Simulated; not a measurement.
**What do other settings change for AlP(100) slab, H on both faces (288 atoms)?**

The cell holds 288 atoms: 126 Al, 126 P and 36 H. Its edges and angles: a = 11.589 Å, b = 11.589 Å, c = 48.607 Å, α = 90.0°, β = 90.0°, γ = 90.0°. It derives from AlP (zinc-blende). Zinc-blende AlP (a = 5.463 Å), (100) slab of 28 atomic planes, 3 x 3 surface cells, H on the broken bonds of both faces, 10 Å of vacuum; displaced by a Gaussian of 0.02 Å. Regions: slab, 252 atoms (126 Al and 126 P); hydrogen, 36 atoms (36 H). Vacuum lies along c.

Geometry: as built.

Reference run: Kohn-Sham DFT, PBE, PAW (set soft_2), plane waves, cutoff 420 eV, Γ point, gaussian smearing of 0.05 eV.

- r.m.s. force component: 0.3446 eV/Å
- spacing of highest filled and lowest empty level: 0.0233 eV
- SCF cycles: 44
- time: 7 min on 8 threads of Arm Neoverse V1, shared host

**Question.** The same geometry is run again with each of these changes. How far do the results move, and how long does each run take?
- support functions medium
- functional revPBE
- cutoff 250 eV
- isolated slab (cell lengthened by the program)
- cutoff 300 eV

Each row is set against the plane-wave reference (Kohn-Sham DFT, PBE, PAW (set soft_2), plane waves; r.m.s. force component 0.345 eV/Å). Energies are set beside the reference only for runs with its functional, potentials and electron count. Times are for 8 threads of Arm Neoverse V1, shared host. The reference's time includes ELF and grids, which some other runs skip.

| run | Δ force, r.m.s. (meV/Å) | share of r.m.s. force (%) | Δ energy (meV/atom) | cycles | time | host memory (GiB) |
| --- | --- | --- | --- | --- | --- | --- |
| reference | - | - | - | 44 | 7 min | 11 |
| support functions medium | 0.831 | 0.241 | -0.762 | 51 | 13 min | 7.4 |
| functional revPBE | 13.3 | 3.85 | - | 53 | 7.9 min | 11 |
| cutoff 250 eV | 30.7 | 8.90 | 122 | 45 | 3.4 min | 5.5 |
| isolated slab (cell lengthened by the program) | 19.6 | 5.68 | 1.15 | 38 | 29 min | 14 |
| cutoff 300 eV | 10.7 | 3.09 | 34.0 | 45 | 4.3 min | 6.9 |

The change to functional revPBE moves the forces by 13 meV/Å r.m.s. (3.9 %). Among numerical settings the force difference runs from 0.83 meV/Å (support functions medium) to 31 meV/Å (cutoff 250 eV). At 288 atoms the run with support functions medium takes roughly 1.8 times the time of plane waves (whose run also made extra analyses, so the like-for-like ratio is larger), in 51 SCF cycles against 44. Differences between support functions and plane waves include what basis error the plane-wave run still has. The slab bears a dipole and has periodic images along its normal, so a spurious field crosses the vacuum.

[Hosts, paths, dates, database ids (printed as entryN), source tags and the programs' standing remarks are cut or masked in the printed files.]
